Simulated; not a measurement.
# Transmission past a defect: armchair GaN nanoribbon (N = 3, H edges), Au in place of one Ga, part 3 of 5

Wanted: the relaxed defect and the transmission past it, beside the channels of the perfect wire.

DFT PBE, plane waves, PAW; relaxation of a wire's period (the session's first sound run).

So far. Step 2 (Relaxation of atoms and period): The cell's length comes to 5.595 Å with spin left out. Step 3 (The perfect wire): At the computed energy nearest the Fermi level there are 0 channels a spin; the gap is 3.63 eV.

### 4. Relaxation of the scattering region

This step: DFT PBE, plane waves, PAW; relaxation of a junction in a wire, ends held.

System of this step: armchair GaN nanoribbon (N = 3, H edges), Au in place of one Ga. The cell holds 70 atoms: 20 Ga, 21 N, 28 H and 1 Au. Its edges and angles: a = 12.854 Å, b = 7.000 Å, c = 39.162 Å, α = 90.0°, β = 90.0°, γ = 90.0°. Regions: held atoms, 40 atoms (12 Ga, 12 N and 16 H); free atoms, 30 atoms (8 Ga, 9 N, 12 H and 1 Au). Vacuum lies along a and b. The structure's axis is c.

30 atoms at the defect are free to relax, while 40 stay where the perfect wire has them, so that the ends still repeat as a lead. The cutoff is set under the files' recommended one to save time.

input.yaml reads:

```yaml
crystal:
  lattice:
    - [12.854, 0.0, 0.0]
    - [0.0, 7.0, 0.0]
    - [0.0, 0.0, 39.1623001656]
  atoms:
    - { symbol: Ga, position: [0.373812837, 0.5, 0.000160311] }
    - { symbol: Ga, position: [0.626212971, 0.5, 0.000160311] }
    - { symbol: "N", position: [0.380441043, 0.5, 0.046929019] }
    - { symbol: "N", position: [0.619584765, 0.5, 0.046929019] }
    - { symbol: H, position: [0.31150504, 0.5, 0.059731773] }
    - { symbol: H, position: [0.688520767, 0.5, 0.059731773] }
    - { symbol: Ga, position: [0.500012904, 0.5, 0.07281879] }
    - { symbol: "N", position: [0.500012904, 0.5, 0.120095604] }
    - { symbol: H, position: [0.268342206, 0.5, 0.123491327] }
    - { symbol: H, position: [0.731683601, 0.5, 0.123491327] }
    - { symbol: Ga, position: [0.373812837, 0.5, 0.143017454] }
    - { symbol: Ga, position: [0.626212971, 0.5, 0.143017454] }
    - { symbol: "N", position: [0.380441043, 0.5, 0.189786161] }
    - { symbol: "N", position: [0.619584765, 0.5, 0.189786161] }
    - { symbol: H, position: [0.31150504, 0.5, 0.202588916] }
    - { symbol: H, position: [0.688520767, 0.5, 0.202588916] }
    - { symbol: Ga, position: [0.500012904, 0.5, 0.215675933] }
    - { symbol: "N", position: [0.500012904, 0.5, 0.262952747] }
    - { symbol: H, position: [0.268342206, 0.5, 0.26634847] }
    - { symbol: H, position: [0.731683601, 0.5, 0.26634847] }
    - { symbol: Ga, position: [0.373812837, 0.5, 0.285874597] }
    - { symbol: Ga, position: [0.626212971, 0.5, 0.285874597] }
    - { symbol: "N", position: [0.380441043, 0.5, 0.332643304] }
    - { symbol: "N", position: [0.619584765, 0.5, 0.332643304] }
    - { symbol: H, position: [0.31150504, 0.5, 0.345446059] }
    - { symbol: H, position: [0.688520767, 0.5, 0.345446059] }
    - { symbol: Ga, position: [0.500012904, 0.5, 0.358533075] }
    - { symbol: "N", position: [0.500012904, 0.5, 0.40580989] }
    - { symbol: H, position: [0.268342206, 0.5, 0.409205612] }
    - { symbol: H, position: [0.731683601, 0.5, 0.409205612] }
    - { symbol: Ga, position: [0.373812837, 0.5, 0.42873174] }
    - { symbol: Ga, position: [0.626212971, 0.5, 0.42873174] }
    - { symbol: "N", position: [0.380441043, 0.5, 0.475500447] }
    - { symbol: "N", position: [0.619584765, 0.5, 0.475500447] }
    - { symbol: H, position: [0.31150504, 0.5, 0.488303202] }
    - { symbol: H, position: [0.688520767, 0.5, 0.488303202] }
    - { symbol: Au, position: [0.500012904, 0.5, 0.501390218], spin: 0.3 }
    - { symbol: "N", position: [0.500012904, 0.5, 0.548667033] }
    - { symbol: H, position: [0.268342206, 0.5, 0.552062755] }
    - { symbol: H, position: [0.731683601, 0.5, 0.552062755] }
    - { symbol: Ga, position: [0.373812837, 0.5, 0.571588883] }
    - { symbol: Ga, position: [0.626212971, 0.5, 0.571588883] }
    - { symbol: "N", position: [0.380441043, 0.5, 0.61835759] }
    - { symbol: "N", position: [0.619584765, 0.5, 0.61835759] }
    - { symbol: H, position: [0.31150504, 0.5, 0.631160344] }
    - { symbol: H, position: [0.688520767, 0.5, 0.631160344] }
    - { symbol: Ga, position: [0.500012904, 0.5, 0.644247361] }
    - { symbol: "N", position: [0.500012904, 0.5, 0.691524176] }
    - { symbol: H, position: [0.268342206, 0.5, 0.694919898] }
    - { symbol: H, position: [0.731683601, 0.5, 0.694919898] }
    - { symbol: Ga, position: [0.373812837, 0.5, 0.714446026] }
    - { symbol: Ga, position: [0.626212971, 0.5, 0.714446026] }
    - { symbol: "N", position: [0.380441043, 0.5, 0.761214733] }
    - { symbol: "N", position: [0.619584765, 0.5, 0.761214733] }
    - { symbol: H, position: [0.31150504, 0.5, 0.774017487] }
    - { symbol: H, position: [0.688520767, 0.5, 0.774017487] }
    - { symbol: Ga, position: [0.500012904, 0.5, 0.787104504] }
    - { symbol: "N", position: [0.500012904, 0.5, 0.834381318] }
    - { symbol: H, position: [0.268342206, 0.5, 0.837777041] }
    - { symbol: H, position: [0.731683601, 0.5, 0.837777041] }
    - { symbol: Ga, position: [0.373812837, 0.5, 0.857303169] }
    - { symbol: Ga, position: [0.626212971, 0.5, 0.857303169] }
    - { symbol: "N", position: [0.380441043, 0.5, 0.904071876] }
    - { symbol: "N", position: [0.619584765, 0.5, 0.904071876] }
    - { symbol: H, position: [0.31150504, 0.5, 0.91687463] }
    - { symbol: H, position: [0.688520767, 0.5, 0.91687463] }
    - { symbol: Ga, position: [0.500012904, 0.5, 0.929961647] }
    - { symbol: "N", position: [0.500012904, 0.5, 0.977238461] }
    - { symbol: H, position: [0.268342206, 0.5, 0.980634184] }
    - { symbol: H, position: [0.731683601, 0.5, 0.980634184] }
magnetization:
  spin_polarized: true
kpoints:
  mp_grid: { grid: [1, 1, 1] }
scf:
  occupations: { method: fermi_dirac, width: 0.1 }
hamiltonian:
  xc: pbe
relax:
  constraints:
    - { sites: [0, 1, 2, 3, 4, 5, 6, 7, 8, 9, 10, 11, 12, 13, 14, 15, 16, 17, 18, 19, 50, 51, 52, 53, 54, 55, 56, 57, 58, 59, 60, 61, 62, 63, 64, 65, 66, 67, 68, 69] }
  f_tol: 0.06
  max_steps: 35
basis:
  ecutwfc: "350 eV"
```

Started as:

```bash
$ dft run input.yaml --threads 4 --pin off --max-ram 16384MiB --backend cpu --events-out ev --progress --plain --runs-dir out
```

Numbers of over 12 decimals in the logs are rounded to 6 here.

Output:

```text
[...]
Crystal: 70 atoms, lattice volume = 3523.745 Å³
Basis set: ecut = 350 eV, 52501 PW (Γ), exchange–correlation on 160×90×480 points (8 copies of the dense FFT grid, shifted against one another)
Bands: 277, of which v1, the nominal top of the filled ones, is band 206 counted from 1 (205 counted from 0)
Symmetry: 4 space group operations
[...]
k-points: 1
[...]
Starting moments: Σ|m| = 0.3 μB on 1 of 70 sites
[...]
SCF iter   1: F=—  HF=-97382.227009 eV  |F-HF|=—  |Δ(HF+E_count)|=         —  Δρ=3.67e-2 (↑3.67e-2 ↓3.65e-2)  dr2=2.42e2  dr2_m=2.96e-2  M=0.115 μB ∫|m|=0.125 μB  β_m=0.30  ethr=3.10e-3  ⟨swp⟩=5.0  Hψ=2316  notcnv=0  defer=36
[...]
spin=Collinear: Resta preconditioning applied to the charge; magnetization (m = ρ↑ − ρ↓) channel mixes plain (no charge-response kernel on spin).
SCF iter   2: F=—  HF=-97319.244428 eV  |F-HF|=—  |Δ(HF+E_count)|=    6.30e1  Δρ=1.29e-2 (↑1.28e-2 ↓1.29e-2)  dr2=2.34e1  dr2_m=1.50e-2  M=0.197 μB ∫|m|=0.202 μB  β_m=0.30  ethr=3.10e-3  ⟨swp⟩=3.0  Hψ=1270  notcnv=0  defer=112
[...]
SCF iter  16: F=—  HF=-97312.636432 eV  |F-HF|=—  |Δ(HF+E_count)|=   6.51e-4  Δρ=1.79e-4 (↑1.79e-4 ↓1.67e-4)  dr2=4.41e-4  dr2_m=7.02e-4  M=0.936 μB ∫|m|=0.967 μB  β_m=0.30  ethr=1.24e-8  ⟨swp⟩=4.0  Hψ=1262  notcnv=0  defer=118
[...]
spin-set hold released at iteration 16 (site moments' squared step at or under half its running peak, from the soft ceiling on): the magnetisation degrees of freedom join the quasi-Newton model from the next iteration; the mixer history was flushed
SCF iter  17: F=—  HF=-97312.637351 eV  |F-HF|=—  |Δ(HF+E_count)|=   9.19e-4  Δρ=1.65e-4 (↑1.65e-4 ↓1.65e-4)  dr2=1.74e-4  dr2_m=7.35e-4  M=0.955 μB ∫|m|=0.988 μB  β_m=0.57  ethr=1.24e-8  ⟨swp⟩=3.0  Hψ=1010  notcnv=0  defer=118
[...]
SCF iter  24: F=-97312.641416 eV  HF=-97312.641417 eV  |F-HF|=1.28e-6  |Δ(HF+E_count)|=   5.30e-7  Δρ=3.49e-6 (↑3.49e-6 ↓3.38e-6)  dr2=1.52e-6  dr2_m=1.38e-7  M=1.308 μB ∫|m|=1.358 μB  ethr=1.52e-10  ⟨swp⟩=3.0  Hψ=1137  notcnv=0
SCF 1 converged in 24 iterations: F = -97312.641416 eV  dr2 = 1.52e-6
[...]
relax step   1: F+E_penalty+E_count = -97312.64141601 eV  Δ(F+E_penalty+E_count) = +0.000e0 eV  max|allowed force component| = 4.490e0 eV/Å  Δτ_max = 0.0000 Å  (24 SCF iters, dr2 threshold 9.00e-5 eV, accepted)
[...]
Starting moments: Σ|m| = 0.3 μB on 1 of 70 sites; this step starts from the density that it was given
[...]
SCF iter  17: F=-97313.958932 eV  HF=-97313.958932 eV  |F-HF|=9.67e-8  |Δ(HF+E_count)|=   5.30e-7  Δρ=3.12e-6 (↑2.51e-6 ↓3.12e-6)  dr2=2.73e-7  dr2_m=1.94e-7  M=0.471 μB ∫|m|=0.498 μB  ethr=5.64e-10  ⟨swp⟩=1.0  Hψ=1479  notcnv=0
SCF 2 converged in 17 iterations: F = -97313.958932 eV  dr2 = 2.73e-7
relax step   2: F+E_penalty+E_count = -97313.95893217 eV  Δ(F+E_penalty+E_count) = -1.318e0 eV  max|allowed force component| = 2.127e0 eV/Å  Δτ_max = 0.1667 Å  (17 SCF iters, dr2 threshold 1.00e-4 eV, accepted)
SCF iter   1: F=—  HF=-97314.516075 eV  |F-HF|=—  |Δ(HF+E_count)|=         —  Δρ=3.78e-3 (↑3.68e-3 ↓3.78e-3)  dr2=1.07e0  dr2_m=9.42e-3  M=0.306 μB ∫|m|=0.345 μB  β_m=0.30  ethr=2.45e-3  ⟨swp⟩=4.0  Hψ=1785  notcnv=0  defer=50
[...]
SCF iter   2: F=—  HF=-97314.342137 eV  |F-HF|=—  |Δ(HF+E_count)|=   1.74e-1  Δρ=2.54e-3 (↑2.37e-3 ↓2.54e-3)  dr2=3.98e-1  dr2_m=4.14e-3  M=0.374 μB ∫|m|=0.406 μB  β_m=0.50  ethr=2.59e-4  ⟨swp⟩=2.0  Hψ=763  notcnv=0  defer=88
[...]
spin=Collinear: LDOS preconditioning applied to the charge; magnetization (m = ρ↑ − ρ↓) channel mixes plain (no charge-response kernel on spin).
SCF iter   3: F=—  HF=-97314.270761 eV  |F-HF|=—  |Δ(HF+E_count)|=   7.14e-2  Δρ=8.26e-4 (↑7.50e-4 ↓8.26e-4)  dr2=8.44e-2  dr2_m=6.46e-4  M=0.426 μB ∫|m|=0.457 μB  β_m=0.65  ethr=9.65e-5  ⟨swp⟩=2.0  Hψ=846  notcnv=0  defer=88
[...]
SCF iter  22: F=-97314.268659 eV  HF=-97314.268660 eV  |F-HF|=8.54e-7  |Δ(HF+E_count)|=   2.89e-6  Δρ=6.01e-6 (↑2.05e-6 ↓6.01e-6)  dr2=1.53e-6  dr2_m=3.85e-7  M=0.112 μB ∫|m|=0.121 μB  ethr=1.90e-10  ⟨swp⟩=1.0  Hψ=1921  notcnv=0
SCF 3 converged in 22 iterations: F = -97314.268659 eV  dr2 = 1.53e-6
relax step   3: F+E_penalty+E_count = -97314.26865936 eV  Δ(F+E_penalty+E_count) = -3.097e-1 eV  max|allowed force component| = 8.796e-1 eV/Å  Δτ_max = 0.1953 Å  (22 SCF iters, dr2 threshold 1.00e-4 eV, accepted)
[...]
relax step   4: F+E_penalty+E_count = -97314.39172530 eV  Δ(F+E_penalty+E_count) = -1.231e-1 eV  max|allowed force component| = 2.675e-1 eV/Å  Δτ_max = 0.0829 Å  (11 SCF iters, dr2 threshold 1.00e-4 eV, accepted)
[...]
relax step   5: F+E_penalty+E_count = -97314.43760674 eV  Δ(F+E_penalty+E_count) = -4.588e-2 eV  max|allowed force component| = 1.211e-1 eV/Å  Δτ_max = 0.0843 Å  (10 SCF iters, dr2 threshold 6.62e-6 eV, accepted)
SCF iter   1: F=—  HF=-97314.455068 eV  |F-HF|=—  |Δ(HF+E_count)|=         —  Δρ=6.72e-4 (↑6.70e-4 ↓6.72e-4)  dr2=3.36e-2  dr2_m=8.03e-5  M=0.001 μB ∫|m|=0.003 μB  β_m=0.30  ethr=7.62e-5  ⟨swp⟩=3.0  Hψ=1072  notcnv=0  defer=122
[...]
SCF iter  12: F=-97314.447403 eV  HF=-97314.447403 eV  |F-HF|=7.86e-10  |Δ(HF+E_count)|=   1.02e-9  Δρ=1.54e-7 (↑1.54e-7 ↓1.25e-7)  dr2=1.32e-9  dr2_m=3.88e-10  M=0.000 μB ∫|m|=0.000 μB  ethr=1.00e-12  ⟨swp⟩=1.0  Hψ=1392  notcnv=0
[...]
SCF 6 converged in 12 iterations: F = -97314.447403 eV  dr2 = 1.32e-9
relax step   6: F+E_penalty+E_count = -97314.44740296 eV  Δ(F+E_penalty+E_count) = -9.796e-3 eV  max|allowed force component| = 5.657e-2 eV/Å  Δτ_max = 0.0443 Å  (12 SCF iters, accepted)
SCF converged after 12 iterations
Magnetization: 0.0000 μB (206.0000 up, 206.0000 down)
Absolute magnetization: 0.0001 μB (∫|ρ↑−ρ↓|, with the PAW one-centre terms)
[...]
Per-site moments (μB) at R_I (Å): [(-2.803825806631141e-11, 0.642060), (-2.803833332087897e-11, 0.642060), (-3.065097679983672e-10, 0.419974), (-3.065096835972142e-10, 0.419974), (4.8359942890370245e-11, 0.419974), (4.835996826229286e-11, 0.419974), (-4.2195275748450176e-11, 0.759526), (5.338805490261969e-10, 0.763731), (-2.9301630356362134e-11, 0.642060), (-2.930160133467133e-11, 0.642060), (-1.9419112946348362e-11, [...]
Free energy (F): -97314.447403 eV
[...]
Internal energy: -97314.337190 eV  (E = F + TS)
E sigma→0 (E₀):  -97314.392297 eV
Entropy (-TS):   -0.110213 eV (-1.574 meV/atom)
Fermi energy:    -2.380766 eV
[...]
--- Forces (eV/Å), atoms counted from 1 ---
  atom   1  Ga     0.01670365     0.00000000    -0.02278896
  atom   2  Ga    -0.01670365     0.00000000    -0.02278896
  atom   3  N      0.02340839     0.00000000     0.01062662
  atom   4  N     -0.02340839     0.00000000     0.01062662
  atom   5  H     -0.01957092     0.00000000     0.00994740
  atom   6  H      0.01957092     0.00000000     0.00994740
  atom   7  Ga     0.00000000     0.00000000    -0.02944929
  atom   8  N      0.00000000     0.00000000     0.03376573
  atom   9  H     -0.00934764     0.00000000     0.00046796
  atom  10  H      0.00934764     0.00000000     0.00046796
  atom  11  Ga     0.01578025     0.00000000    -0.02444284
  atom  12  Ga    -0.01578025     0.00000000    -0.02444284
  atom  13  N      0.02340685     0.00000000     0.01047983
  atom  14  N     -0.02340685     0.00000000     0.01047983
  atom  15  H     -0.02150707     0.00000000     0.00909122
  atom  16  H      0.02150707     0.00000000     0.00909122
  atom  17  Ga     0.00000000     0.00000000    -0.07609518
  atom  18  N      0.00000000     0.00000000    -0.23173197
  atom  19  H     -0.26236965     0.00000000    -0.23751721
  atom  20  H      0.26236965     0.00000000    -0.23751721
  atom  21  Ga    -0.00216959     0.00000000    -0.00282936
  atom  22  Ga     0.00216959     0.00000000    -0.00282936
  atom  23  N      0.00480537     0.00000000     0.01377398
  atom  24  N     -0.00480537     0.00000000     0.01377398
  atom  25  H     -0.00342389     0.00000000     0.00230349
  atom  26  H      0.00342389     0.00000000     0.00230349
  atom  27  Ga     0.00000000     0.00000000     0.01420906
  atom  28  N      0.00000000     0.00000000    -0.01452479
  atom  29  H     -0.00731871     0.00000000     0.01210106
  atom  30  H      0.00731871     0.00000000     0.01210106
  atom  31  Ga     0.00471868     0.00000000    -0.02537755
  atom  32  Ga    -0.00471868     0.00000000    -0.02537755
  atom  33  N      0.05657174     0.00000000    -0.01193368
  atom  34  N     -0.05657174     0.00000000    -0.01193368
  atom  35  H     -0.02670411     0.00000000    -0.02626287
  atom  36  H      0.02670411     0.00000000    -0.02626287
  atom  37  Au     0.00000000     0.00000000     0.03501442
  atom  38  N      0.00000000     0.00000000     0.05270515
  atom  39  H     -0.00201438     0.00000000    -0.00702272
  atom  40  H      0.00201438     0.00000000    -0.00702272
[...]
atom  59  H     -0.01033755     0.00000000     0.00122037
  atom  60  H      0.01033755     0.00000000     0.00122037
  atom  61  Ga     0.01893452     0.00000000    -0.02489219
  atom  62  Ga    -0.01893452     0.00000000    -0.02489219
  atom  63  N      0.02287292     0.00000000     0.01164149
  atom  64  N     -0.02287292     0.00000000     0.01164149
  atom  65  H     -0.01943461     0.00000000     0.01016565
  atom  66  H      0.01943461     0.00000000     0.01016565
  atom  67  Ga     0.00000000     0.00000000    -0.02980597
  atom  68  N      0.00000000     0.00000000     0.03337848
  atom  69  H     -0.00972328     0.00000000     0.00033852
  atom  70  H      0.00972328     0.00000000     0.00033852
  max |Σ_I F_I| component: 1.08e-5 eV/Å
--- Relaxed structure (6 steps of the walk, 6 accepted, 0 SCFs on fresh bases) ---
  F+E_penalty+E_count = -97314.44740296 eV   max|allowed force component| = 5.657e-2 eV/Å
  atoms:
    - { symbol: Ga, position: [0.373813, 0.5, 0.000160311] }
    - { symbol: Ga, position: [0.626213, 0.5, 0.000160311] }
    - { symbol: N, position: [0.380441, 0.5, 0.046929019] }
    - { symbol: N, position: [0.6195847648, 0.5, 0.046929019] }
    - { symbol: H, position: [0.311505, 0.5, 0.059732] }
    - { symbol: H, position: [0.6885207673, 0.5, 0.059732] }
    - { symbol: Ga, position: [0.5000129038, 0.5, 0.07281879] }
    - { symbol: N, position: [0.5000129038, 0.5, 0.120095604] }
    - { symbol: H, position: [0.268342, 0.5, 0.123491] }
    - { symbol: H, position: [0.7316836013, 0.5, 0.123491] }
    - { symbol: Ga, position: [0.373813, 0.5, 0.143017454] }
    - { symbol: Ga, position: [0.626213, 0.5, 0.143017454] }
    - { symbol: N, position: [0.380441, 0.5, 0.189786161] }
    - { symbol: N, position: [0.6195847648, 0.5, 0.189786161] }
    - { symbol: H, position: [0.311505, 0.5, 0.202588916] }
    - { symbol: H, position: [0.6885207673, 0.5, 0.202588916] }
    - { symbol: Ga, position: [0.5000129038, 0.5, 0.215675933] }
    - { symbol: N, position: [0.5000129038, 0.5, 0.262952747] }
    - { symbol: H, position: [0.268342, 0.5, 0.26634847] }
    - { symbol: H, position: [0.7316836013, 0.5, 0.26634847] }
    - { symbol: Ga, position: [0.373247, 0.5, 0.284996] }
    - { symbol: Ga, position: [0.626779, 0.5, 0.284996] }
    - { symbol: N, position: [0.378475, 0.5, 0.331418] }
    - { symbol: N, position: [0.621551, 0.5, 0.331418] }
    - { symbol: H, position: [0.310476, 0.5, 0.344719] }
    - { symbol: H, position: [0.689550, 0.5, 0.344719] }
    - { symbol: Ga, position: [0.5000129038, 0.5, 0.355611] }
    - { symbol: N, position: [0.5000129038, 0.5, 0.402160] }
    - { symbol: H, position: [0.267307, 0.5, 0.408426] }
    - { symbol: H, position: [0.732718, 0.5, 0.408426] }
    - { symbol: Ga, position: [0.376497, 0.5, 0.425414] }
    - { symbol: Ga, position: [0.623529, 0.5, 0.425414] }
    - { symbol: N, position: [0.387769, 0.5, 0.471344] }
    - { symbol: N, position: [0.612256, 0.5, 0.471344] }
    - { symbol: H, position: [0.323340, 0.5, 0.486667] }
    - { symbol: H, position: [0.676686, 0.5, 0.486667] }
    - { symbol: Au, position: [0.5000129038, 0.5, 0.506982] }
    - { symbol: N, position: [0.5000129038, 0.5, 0.557328] }
    - { symbol: H, position: [0.268379, 0.5, 0.554622] }
    - { symbol: H, position: [0.731646, 0.5, 0.554622] }
    - { symbol: Ga, position: [0.368765, 0.5, 0.576610] }
    - { symbol: Ga, position: [0.631261, 0.5, 0.576610] }
    - { symbol: N, position: [0.375791, 0.5, 0.623063] }
    - { symbol: N, position: [0.624234, 0.5, 0.623063] }
    - { symbol: H, position: [0.309349, 0.5, 0.637223] }
    - { symbol: H, position: [0.690677, 0.5, 0.637223] }
    - { symbol: Ga, position: [0.5000129038, 0.5, 0.645970] }
    - { symbol: N, position: [0.5000129038, 0.5, 0.692731] }
    - { symbol: H, position: [0.268031, 0.5, 0.695126] }
    - { symbol: H, position: [0.731995, 0.5, 0.695126] }
    - { symbol: Ga, position: [0.373813, 0.5, 0.714446026] }
    - { symbol: Ga, position: [0.626213, 0.5, 0.714446026] }
    - { symbol: N, position: [0.380441, 0.5, 0.761214733] }
    - { symbol: N, position: [0.6195847648, 0.5, 0.761214733] }
    - { symbol: H, position: [0.311505, 0.5, 0.774017487] }
    - { symbol: H, position: [0.6885207673, 0.5, 0.774017487] }
    - { symbol: Ga, position: [0.5000129038, 0.5, 0.787104504] }
    - { symbol: N, position: [0.5000129038, 0.5, 0.834381318] }
    - { symbol: H, position: [0.268342, 0.5, 0.837777041] }
    - { symbol: H, position: [0.7316836013, 0.5, 0.837777041] }
    - { symbol: Ga, position: [0.373813, 0.5, 0.857303] }
    - { symbol: Ga, position: [0.626213, 0.5, 0.857303] }
    - { symbol: N, position: [0.380441, 0.5, 0.904071876] }
    - { symbol: N, position: [0.6195847648, 0.5, 0.904071876] }
    - { symbol: H, position: [0.311505, 0.5, 0.91687463] }
    - { symbol: H, position: [0.6885207673, 0.5, 0.91687463] }
    - { symbol: Ga, position: [0.5000129038, 0.5, 0.929961647] }
    - { symbol: N, position: [0.5000129038, 0.5, 0.977238461] }
    - { symbol: H, position: [0.268342, 0.5, 0.980634184] }
    - { symbol: H, position: [0.7316836013, 0.5, 0.980634184] }
```

The job ended after 11 min (4 threads of Arm Neoverse N1, shared host; peak memory 4.2 GiB).

Step by step:

| step | energy less that of the first step (eV) | largest force component (eV/Å) |
| --- | --- | --- |
| 1 | 0.0000 | 4.4900 |
| 2 | -1.3175 | 2.1268 |
| 3 | -1.6272 | 0.8796 |
| 4 | -1.7503 | 0.2675 |
| 5 | -1.7962 | 0.1211 |
| 6 | -1.8060 | 0.0566 |

Forces are held to the 4 operations that the run works with; a distortion that breaks them can't arise in this run.

The atoms that moved most (Å):

| atom | dx | dy | dz | length |
| --- | --- | --- | --- | --- |
| N38 | 0.000 | 0.000 | 0.339 | 0.339 |
| H46 | 0.028 | 0.000 | 0.237 | 0.239 |
| H45 | -0.028 | 0.000 | 0.237 | 0.239 |
| Au37 | 0.000 | 0.000 | 0.219 | 0.219 |
| Ga41 | -0.065 | 0.000 | 0.197 | 0.207 |
| Ga42 | 0.065 | 0.000 | 0.197 | 0.207 |
| N43 | -0.060 | 0.000 | 0.184 | 0.194 |
| N44 | 0.060 | 0.000 | 0.184 | 0.194 |

This step gave:

| Quantity | Value |
| --- | --- |
| energy at zero smearing | -97314.3923 eV |

The largest force component on a free atom ends at 0.057 eV/Å, under the limit of 0.06. Au ends nearest to N at 1.97 Å, N at 2.01 Å and N at 2.01 Å.

(Part 3 of 5 ends here.)

[Logs are printed without paths, hosts, clocks, repeated set-up lines and the standing remarks that a program may print on its own settings, such as how far it seeks lower states.]

[Hosts, paths, dates, database ids (printed as entryN), source tags and the programs' standing remarks are cut or masked in the printed files.]
